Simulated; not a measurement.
# InCl3 bilayer (AB) in a perpendicular field

What dipole does a perpendicular field induce in the InCl3 bilayer (AB), and does the gap follow? A positive field points along +c.

Main program and level: unnamed code; plane-wave DFT, PBE-D3(BJ), built-in PAW.

## (1) Set-up

The cell holds 16 atoms: 12 Cl and 4 In. Its edges and angles: a = 6.052 Å, b = 6.052 Å, c = 48.219 Å, α = 90.0°, β = 90.0°, γ = 120.0°. Regions: layer 1: InCl3, 8 atoms (6 Cl and 2 In); layer 2: InCl3, 8 atoms (6 Cl and 2 In). Vacuum lies along c.

## (2) Relaxation

The starting cell is a guess, so the in-plane lattice and the atoms are relaxed first, with the slab cut off from its images along the normal.

Input file input.yaml:

```yaml
crystal:
  lattice:
    - [6.0515, 0.0, 0.0]
    - [-3.02575, 5.240752731, 0.0]
    - [0.0, 0.0, 48.2189679999]
  atoms:
    - { symbol: Cl, position: [0.64, 0.0, 0.410626789] }
    - { symbol: Cl, position: [0.0, 0.64, 0.410626789] }
    - { symbol: Cl, position: [0.36, 0.36, 0.410626789] }
    - { symbol: In, position: [0.3333333333, 0.6666666667, 0.4392408813] }
    - { symbol: In, position: [0.6666666667, 0.3333333333, 0.4392408813] }
    - { symbol: Cl, position: [0.36, 0.0, 0.4678549736] }
    - { symbol: Cl, position: [0.0, 0.36, 0.4678549736] }
    - { symbol: Cl, position: [0.64, 0.64, 0.4678549736] }
    - { symbol: Cl, position: [0.3066666667, 0.3333333333, 0.5321450264] }
    - { symbol: Cl, position: [0.6666666667, 0.9733333333, 0.5321450264] }
    - { symbol: Cl, position: [0.0266666667, 0.6933333333, 0.5321450264] }
    - { symbol: In, position: [0.0, 0.0, 0.5607591187] }
    - { symbol: In, position: [0.3333333333, 0.6666666667, 0.5607591187] }
    - { symbol: Cl, position: [0.0266666667, 0.3333333333, 0.589373211] }
    - { symbol: Cl, position: [0.6666666667, 0.6933333333, 0.589373211] }
    - { symbol: Cl, position: [0.3066666667, 0.9733333333, 0.589373211] }
  periodic: [true, true, false]
kpoints:
  mp_grid: { grid: [6, 6, 1] }
hamiltonian:
  xc: pbe
  dispersion: d3bj
scf:
  occupations: { method: fermi_dirac, width: 0.05 }
  convergence: { dr2_threshold: 1.0e-09 }
relax:
  f_tol: 0.004
  max_steps: 90
  cell: {}
output:
  write_potential: true
  write_density: true
  volumetric_format: npy
```

Started as:

```bash
$ dft run input.yaml --threads 4 --pin off --max-ram 12288MiB --backend cpu --events-out ev --progress --plain --runs-dir out
```

Numbers of over 12 decimals in the logs are rounded to 6 here.

What it wrote:

```text
Warning: relax.cell: scf.convergence.dr2_threshold = 1e-9 eV is looser than the 4.61539389748e-10 eV advised for a relaxation that steers and ends on the stress (1e-10 eV for each atom of the cell: 16, times the square of relax.cell.stress_2d_tol = 0.05 N/m over 18.6 Å (the atoms' height at the walk's start and 5 Å past either face), 2.685e-2 GPa, over a crystal's default 0.05). What an SCF threshold leaves in a stress goes as its square root, and in the free energy as the threshold itself, and one threshold admits the most on a small cell: [figures from the program's tests cut] Set scf.convergence.dr2_threshold to 4.61539389748e-10 eV or tighter. [rest of the remark cut]
Engine: dft, aarch64-unknown-linux-gnu
Pseudopotentials: kind: paw
Pseudopotential: Cl, paw, valence charge 7, recommended cutoff 420 eV (normal), Cl.paw
Pseudopotential: In, paw, valence charge 13, recommended cutoff 420 eV (normal), In.paw
Functional definition: PBE
  parameter kappa = 0.804
  parameter beta = 0.066725
  exchange = pbe_x(kappa = kappa, mu = beta*pi^2/3)
  correlation = pbe_c(beta = beta)
Crystal: 16 atoms, lattice volume = 1529.236 Å³
Basis set: ecut = 420 eV, 29843 PW (Γ), exchange–correlation on 90×90×648 points (8 copies of the dense FFT grid, shifted against one another)
Bands: 84, of which v1, the nominal top of the filled ones, is band 68 counted from 1 (67 counted from 0)
Symmetry: 6 space group operations
Space group: P-3 (ITA 147), of the structure as read, at distance tolerance 1.2e-4 Å
k-points: 8 of 36
Non-local potential: Cl, projectors of the file, l = 0: 2, l = 1: 2, l = 2: 2
Non-local potential: In, projectors of the file, l = 0: 2, l = 1: 2, l = 2: 2, l = 3: 2
PAW form: soft (Blöchl's): semilocal exchange-correlation on the pseudo side does not see the compensation charge
PAW one-centre angular grid: Cl, 110 points (default); XC on 64 Gauss nodes
PAW one-centre angular grid: In, 590 points (default); XC on 64 Gauss nodes
Initial density: superposition of atomic densities (neutral atoms: chi_scale 0, normalization atom), corrected by the library's trained network
Initial wavefunctions: pseudopotential atomic-orbital guess
Functional: x = pbe(κ = 0.804, μ = 0.219515), c = pbe(β = 0.066725)
SCF iter   1: F=—  HF=-35362.511407 eV  |F-HF|=—  |Δ(HF+E_count)|=         —  Δρ=4.46e-4  dr2=4.43e-3  ethr=1.77e-3  ⟨swp⟩=12.0  Hψ=4462  notcnv=0  defer=32
preconditioner: auto → Resta (q_TF=auto, 1.823 Å⁻¹)  ε∞=1.6  [insulator: Δε(μ)=5.055 eV  Ē_g=14.625 eV  σ=0.050 eV  W_gap=1.00  n_scr=152 (ndim 8)  ℏωp=11.1 eV  f_vac=0.746  D(μ)=0.00/eV (n_scr^D=0)  ε∞_Penn≈1.6  vacuum switching on, ρ_ref=1.6e-2 e/Å³]
SCF iter   2: F=—  HF=-35362.503888 eV  |F-HF|=—  |Δ(HF+E_count)|=   7.52e-3  Δρ=2.53e-4  dr2=1.21e-3  ethr=3.26e-6  ⟨swp⟩=3.9  Hψ=2059  notcnv=0  defer=94
SCF iter   3: F=—  HF=-35362.503611 eV  |F-HF|=—  |Δ(HF+E_count)|=   2.77e-4  Δρ=1.28e-4  dr2=1.88e-4  ethr=8.89e-7  ⟨swp⟩=2.6  Hψ=1082  notcnv=0  defer=94
SCF iter   4: F=—  HF=-35362.503775 eV  |F-HF|=—  |Δ(HF+E_count)|=   1.64e-4  Δρ=4.90e-5  dr2=3.35e-5  ethr=1.39e-7  ⟨swp⟩=3.2  Hψ=1302  notcnv=0  defer=94
SCF iter   5: F=—  HF=-35362.503855 eV  |F-HF|=—  |Δ(HF+E_count)|=   8.05e-5  Δρ=1.28e-5  dr2=2.48e-6  ethr=2.46e-8  ⟨swp⟩=3.0  Hψ=1403  notcnv=0  defer=94
SCF iter   6: F=—  HF=-35362.504322 eV  |F-HF|=—  |Δ(HF+E_count)|=   4.66e-4  Δρ=3.61e-6  dr2=1.50e-7  ethr=1.82e-9  ⟨swp⟩=3.2  Hψ=1416  notcnv=0  defer=94
SCF iter   7: F=—  HF=-35362.504322 eV  |F-HF|=—  |Δ(HF+E_count)|=   5.82e-7  Δρ=6.54e-7  dr2=7.33e-9  ethr=1.10e-10  ⟨swp⟩=3.1  Hψ=1353  notcnv=0  defer=94
SCF iter   8: F=-35362.504322 eV  HF=-35362.504322 eV  |F-HF|=3.17e-9  |Δ(HF+E_count)|=   1.16e-9  Δρ=1.59e-7  dr2=4.68e-10  ethr=1.00e-12  ⟨swp⟩=11.4  Hψ=5536  notcnv=0
SCF 1 converged in 8 iterations: F = -35362.504322 eV  dr2 = 4.68e-10
  greatest PAW one-centre occupation: 0.988 electrons in one spin orbital (limit 2), on the In atom at site 11 (counted from 0), in its partial waves of l = 2
relax step   1: F+E_penalty+E_count = -35362.50432209 eV  Δ(F+E_penalty+E_count) = +0.000e0 eV  max|allowed force component| = 1.959e0 eV/Å  Δτ_max = 0.0000 Å  P = +18.344 N/m  Ω = 1529.236 Å³  fix = [c, alpha, beta]  reactions: c +0.000 N/m  (8 SCF iters, accepted)
Crystal: 16 atoms, lattice volume = 1659.105 Å³
Basis set: ecut = 420 eV, 32537 PW (Γ), exchange–correlation on 90×90×648 points (8 copies of the dense FFT grid, shifted against one another)
Initial density: handed on by an earlier stage of this run
Initial wavefunctions: those handed on with the density
iter 1 solved again at ethr=5.21e-4 eV; its pass at ethr=3.10e-3 eV (dr2=7.09e-1 eV) is discarded
SCF iter   1: F=—  HF=-35365.850454 eV  |F-HF|=—  |Δ(HF+E_count)|=         —  Δρ=5.13e-3  dr2=7.05e-1  ethr=5.21e-4  ⟨swp⟩=6.8  Hψ=4484  notcnv=0  defer=8
preconditioner: auto → Resta (q_TF=auto, 1.798 Å⁻¹)  ε∞=1.6  [insulator: Δε(μ)=3.776 eV  Ē_g=13.654 eV  σ=0.050 eV  W_gap=1.00  n_scr=152 (ndim 8)  ℏωp=10.6 eV  f_vac=0.741  D(μ)=0.00/eV (n_scr^D=0)  ε∞_Penn≈1.6  vacuum switching on, ρ_ref=1.4e-2 e/Å³]
SCF iter   2: F=—  HF=-35365.676855 eV  |F-HF|=—  |Δ(HF+E_count)|=   1.74e-1  Δρ=2.04e-3  dr2=6.19e-2  ethr=5.19e-4  ⟨swp⟩=3.2  Hψ=1435  notcnv=0  defer=63
SCF iter   3: F=—  HF=-35365.669505 eV  |F-HF|=—  |Δ(HF+E_count)|=   7.35e-3  Δρ=1.03e-3  dr2=1.31e-2  ethr=4.55e-5  ⟨swp⟩=3.2  Hψ=1393  notcnv=0  defer=86
SCF iter   4: F=—  HF=-35365.671391 eV  |F-HF|=—  |Δ(HF+E_count)|=   1.89e-3  Δρ=3.13e-4  dr2=4.35e-3  ethr=9.65e-6  ⟨swp⟩=3.2  Hψ=1309  notcnv=0  defer=86
SCF iter   5: F=—  HF=-35365.670951 eV  |F-HF|=—  |Δ(HF+E_count)|=   4.41e-4  Δρ=1.22e-4  dr2=2.66e-4  ethr=3.20e-6  ⟨swp⟩=2.4  Hψ=906  notcnv=0  defer=86
SCF iter   6: F=—  HF=-35365.671036 eV  |F-HF|=—  |Δ(HF+E_count)|=   8.56e-5  Δρ=3.57e-5  dr2=1.34e-5  ethr=1.95e-7  ⟨swp⟩=3.0  Hψ=1229  notcnv=0  defer=86
SCF iter   7: F=—  HF=-35365.671096 eV  |F-HF|=—  |Δ(HF+E_count)|=   6.00e-5  Δρ=6.24e-6  dr2=4.80e-7  ethr=9.83e-9  ⟨swp⟩=2.6  Hψ=1216  notcnv=0  defer=86
SCF iter   8: F=—  HF=-35365.671541 eV  |F-HF|=—  |Δ(HF+E_count)|=   4.45e-4  Δρ=1.47e-6  dr2=2.39e-8  ethr=3.53e-10  ⟨swp⟩=3.2  Hψ=1548  notcnv=0  defer=92
SCF iter   9: F=—  HF=-35365.671541 eV  |F-HF|=—  |Δ(HF+E_count)|=   4.86e-8  Δρ=3.22e-7  dr2=1.58e-9  ethr=1.76e-11  ⟨swp⟩=3.2  Hψ=1319  notcnv=0  defer=92
SCF iter  10: F=-35365.671541 eV  HF=-35365.671541 eV  |F-HF|=2.69e-10  |Δ(HF+E_count)|=   1.99e-9  Δρ=8.45e-8  dr2=1.23e-10  ethr=1.00e-12  ⟨swp⟩=10.4  Hψ=5053  notcnv=0
SCF 2 converged in 10 iterations: F = -35365.671541 eV  dr2 = 1.23e-10
[...]
relax step   4: F+E_penalty+E_count = -35365.78126390 eV  Δ(F+E_penalty+E_count) = -3.527e-2 eV  max|allowed force component| = 1.022e-2 eV/Å  Δτ_max = 0.0994 Å  P = +0.009 N/m  Ω = 1741.079 Å³  energy of the carried Pulay correction = -1.114e-2 eV  fix = [c, alpha, beta]  reactions: c +0.000 N/m  (9 SCF iters, accepted)
[...]
relax step   5: F+E_penalty+E_count = -35365.78357037 eV  Δ(F+E_penalty+E_count) = -2.306e-3 eV  max|allowed force component| = 4.746e-3 eV/Å  Δτ_max = 0.0282 Å  P = +0.018 N/m  Ω = 1743.250 Å³  energy of the carried Pulay correction = -1.125e-2 eV  fix = [c, alpha, beta]  reactions: c +0.000 N/m  (9 SCF iters, accepted)
[...]
relax step   6: F+E_penalty+E_count = -35365.78409231 eV  Δ(F+E_penalty+E_count) = -5.219e-4 eV  max|allowed force component| = 2.234e-3 eV/Å  Δτ_max = 0.0249 Å  P = +0.005 N/m  Ω = 1744.755 Å³  energy of the carried Pulay correction = -1.132e-2 eV  fix = [c, alpha, beta]  reactions: c +0.000 N/m  (8 SCF iters, accepted)
Initial wavefunctions: pseudopotential atomic-orbital guess (no wavefunctions were taken with the density)
iter 1 solved again at ethr=7.84e-7 eV; its pass at ethr=3.10e-3 eV (dr2=1.07e-3 eV) is discarded
SCF iter   1: F=—  HF=-35365.792649 eV  |F-HF|=—  |Δ(HF+E_count)|=         —  Δρ=7.77e-5  dr2=1.67e-5  ethr=7.84e-7  ⟨swp⟩=6.6  Hψ=6136  notcnv=0  defer=4
preconditioner: auto → Resta (q_TF=auto, 1.783 Å⁻¹)  ε∞=1.6  [insulator: Δε(μ)=3.691 eV  Ē_g=13.720 eV  σ=0.050 eV  W_gap=1.00  n_scr=152 (ndim 8)  ℏωp=10.4 eV  f_vac=0.743  D(μ)=0.00/eV (n_scr^D=0)  ε∞_Penn≈1.6  vacuum switching on, ρ_ref=1.4e-2 e/Å³]
SCF iter   2: F=—  HF=-35365.793119 eV  |F-HF|=—  |Δ(HF+E_count)|=   4.70e-4  Δρ=3.63e-5  dr2=3.41e-6  ethr=1.23e-8  ⟨swp⟩=3.6  Hψ=1697  notcnv=0
SCF iter   3: F=—  HF=-35365.793390 eV  |F-HF|=—  |Δ(HF+E_count)|=   2.72e-4  Δρ=8.42e-6  dr2=3.21e-7  ethr=2.51e-9  ⟨swp⟩=3.0  Hψ=1311  notcnv=0
SCF iter   4: F=—  HF=-35365.793413 eV  |F-HF|=—  |Δ(HF+E_count)|=   2.21e-5  Δρ=1.69e-6  dr2=5.43e-8  ethr=2.36e-10  ⟨swp⟩=2.9  Hψ=1405  notcnv=0  defer=1
SCF iter   5: F=—  HF=-35365.793413 eV  |F-HF|=—  |Δ(HF+E_count)|=   7.61e-7  Δρ=3.61e-7  dr2=1.20e-9  ethr=3.99e-11  ⟨swp⟩=2.6  Hψ=1119  notcnv=0  defer=1
SCF iter   6: F=-35365.793413 eV  HF=-35365.793413 eV  |F-HF|=1.00e-8  |Δ(HF+E_count)|=  6.18e-10  Δρ=9.85e-8  dr2=2.77e-10  ethr=1.00e-12  ⟨swp⟩=25.6  Hψ=6079  notcnv=0
SCF 7 converged in 6 iterations: F = -35365.793413 eV  dr2 = 2.77e-10
relax step   7: F+E_penalty+E_count = -35365.79341336 eV  Δ(F+E_penalty+E_count) = -9.321e-3 eV  max|allowed force component| = 2.250e-3 eV/Å  Δτ_max = 0.0000 Å  P = +0.002 N/m  Ω = 1744.755 Å³  fix = [c, alpha, beta]  reactions: c +0.000 N/m  stress off target by 1.70e-3 N/m on what of the cell is left free  SCF on the basis re-selected at this cell (its energy is not comparable with the rows above)  (6 SCF iters)
basis re-selected at this cell: Δ(F+E_penalty+E_count) = -9.321e-3 eV, ΔP = -0.003 N/m vs the last step (what re-selecting the basis moved, of the pressure what is left beyond the Pulay correction that the steps carried, after the strain that the cell walked since its last selection, with what the two solves' SCF thresholds leave and, on support functions, any second-order correction that the steps lacked; it is no m [...]
SCF converged after 6 iterations
Free energy (F): -35365.793413 eV
Harris-Foulkes:  -35365.793413 eV  (|F-HF|=1.00e-8)
Internal energy: -35365.793413 eV  (E = F + TS)
E sigma→0 (E₀):  -35365.793413 eV
Fermi energy:    -6.206548 eV
--- Per-component energies (eV) ---
  E_band       = -2022.494790
  E_kinetic    = 2903.244962
  E_local      = -394409.639561  (includes V_loc(G=0)·N_el)
  E_nonlocal   = 1823.026818
  E_hartree    = 195356.617885
  E_xc         = -2136.137014
  E_vxc        = -1848.721492  (∫ρ·V_xc dr)
  E_paw        = -24549.454485  (= ΣΔE_a)
  E_vpaw       = -1203.638077  (= ΣTr[D̂ρ^β])
  E_aug_tail   = 0.001191  (compensation charges beyond the density's cutoff)
  E_ewald      = 185649.276414
  E_disp       = -2.729623  (pairwise vdW)
  E_smearing   = -0.000000  (= −TS)
  E_closure    = -0.000000  (closes the sum)
  Σ components = -35365.793413   (vs F -35365.793413, Δ=0.00e0)
--- Forces (eV/Å), atoms counted from 1 ---
  atom   1  Cl     0.00101485     0.00004301     0.00121068
  atom   2  Cl    -0.00054467     0.00085738     0.00121068
  atom   3  Cl    -0.00047018    -0.00090039     0.00121068
  atom   4  In     0.00000000     0.00000000    -0.00136996
  atom   5  In    -0.00000000    -0.00000000    -0.00224999
  atom   6  Cl    -0.00054589    -0.00028930    -0.00116603
  atom   7  Cl     0.00052348    -0.00032811    -0.00116603
  atom   8  Cl     0.00002241     0.00061740    -0.00116603
  atom   9  Cl     0.00054589     0.00028930     0.00116603
  atom  10  Cl    -0.00052348     0.00032811     0.00116603
  atom  11  Cl    -0.00002241    -0.00061740     0.00116603
  atom  12  In     0.00000000     0.00000000     0.00224999
  atom  13  In    -0.00000000    -0.00000000     0.00136996
  atom  14  Cl    -0.00101485    -0.00004301    -0.00121068
  atom  15  Cl     0.00054467    -0.00085738    -0.00121068
  atom  16  Cl     0.00047018     0.00090039    -0.00121068
  max |Σ_I F_I| component: 6.99e-18 eV/Å
--- 2D stress c σ (N/m, compression-positive) ---
        0.001701      -0.000000      -0.000000
        0.000000       0.001701       0.000000
       -0.000000       0.000000       0.000000
  P = ½ c Tr σ = 0.0017 N/m
--- Band table (eV; the first three rows and the last of 8) ---
  k-point 0: bands = [... 64 lower, -8.1915, -8.1915, -8.1777, -8.1777, -4.4555, -4.1026, -3.9226, -3.7973, ... 12 higher]
  k-point 1: bands = [... 64 lower, -8.2318, -8.2110, -8.1899, -8.1752, -4.2769, -4.0152, -3.9181, -3.8312, ... 12 higher]
  k-point 2: bands = [... 64 lower, -8.2828, -8.2579, -8.2397, -8.2092, -4.0299, -3.9773, -3.8915, -3.8595, ... 12 higher]
  k-point 7: bands = [... 64 lower, -8.2227, -8.1758, -8.1758, -8.1466, -4.0715, -3.9574, -3.9574, -3.8662, ... 12 higher]
  ° read free of the cell's end (the report's vacuum.weakly_bound_levels)
  °? not known for the slab's own: over its row's bound_up_to_ev there, or no deeper under its free states than its continued_xc_part_ev in size
--- Relaxed structure (6 steps of the walk, 6 accepted, 1 SCFs on fresh bases) ---
  F+E_penalty+E_count = -35365.79341336 eV   max|allowed force component| = 2.250e-3 eV/Å   (the final SCF, on the basis selected at the relaxed cell)
  cell:  # Å, volume = 1744.7551 Å³
    - [6.463875, -8.764253766898281e-18, 0]
    - [-3.231938, 5.597880, 0]
    - [0, 0, 48.2189679999]
  atoms:
    - { symbol: Cl, position: [0.646072, -0.000238116, 0.407607] }
    - { symbol: Cl, position: [0.000238116, 0.646310, 0.407607] }
    - { symbol: Cl, position: [0.353690, 0.353928, 0.407607] }
    - { symbol: In, position: [0.333333, 0.666667, 0.437916] }
    - { symbol: In, position: [0.666667, 0.333333, 0.437830] }
    - { symbol: Cl, position: [0.352313, 0.000419841, 0.467959] }
    - { symbol: Cl, position: [-0.000419841, 0.351893, 0.467959] }
    - { symbol: Cl, position: [0.648107, 0.647687, 0.467959] }
    - { symbol: Cl, position: [0.314354, 0.332913, 0.532041] }
    - { symbol: Cl, position: [0.667087, 0.981440, 0.532041] }
    - { symbol: Cl, position: [0.018560, 0.685646, 0.532041] }
    - { symbol: In, position: [-1.7291303096989816e-17, 2.4820408016113954e-17, 0.562170] }
    - { symbol: In, position: [0.333333, 0.666667, 0.562084] }
    - { symbol: Cl, position: [0.020595, 0.333571, 0.592393] }
    - { symbol: Cl, position: [0.666429, 0.687023, 0.592393] }
    - { symbol: Cl, position: [0.312977, 0.979405, 0.592393] }
```

It took 2.4 min on 4 threads of Arm Neoverse V1, shared host; peak memory 3.9 GiB; 9.1 min of CPU time.

The steps of the relaxation:

```csv
step,energy less that of the first step (eV),largest force component (eV/Å),volume (Å³)
1,0.0000,1.9590,1529.24
2,-3.1672,0.1725,1659.10
3,-3.2417,0.1007,1742.05
4,-3.2769,0.0102,1741.08
5,-3.2792,0.0047,1743.25
6,-3.2798,0.0022,1744.75
7*,-3.2891,0.0022,1744.75
```

Relaxation steps marked * repeat the geometry before them on a plane-wave basis chosen anew for their cell, so energy and pressure can jump there.

The run keeps the 6 symmetry operations that it works with, so distortions that break them were not tested.

```csv
cell as run,before,after,change
a (Å),6.052,6.464,+6.8 %
b (Å),6.052,6.464,+6.8 %
```

The atoms that moved most (Å, along periodic axes as changes of fractional coordinates times the final cell, across vacuum about the mean position):

```csv
atom,dx,dy,dz,length
Cl14,-0.040,0.001,0.146,0.151
Cl1,0.040,-0.001,-0.146,0.151
Cl3,-0.021,-0.034,-0.146,0.151
Cl16,0.021,0.034,0.146,0.151
Cl2,-0.019,0.035,-0.146,0.151
Cl15,0.019,-0.035,0.146,0.151
In5,0.000,0.000,-0.068,0.068
In12,0.000,0.000,0.068,0.068
```

This step gave:

* gap on the k-mesh: 3.691 eV

The lattice constant a goes from 6.052 to 6.464 Å.

(Part 1 of 4 ends here.)

[Logs are printed without paths, hosts, clocks, repeated set-up lines and the standing remarks that a program may print on its own settings, such as how far it seeks lower states.]

[Hosts, paths, dates, database ids (printed as entryN), source tags and the programs' standing remarks are cut or masked in the printed files.]

[Maps of the electrostatic potential energy from the program leave out the sawtooth potential of an applied field or a dipole correction, so their vacuum need not be flat; planar profiles and work functions include it.]
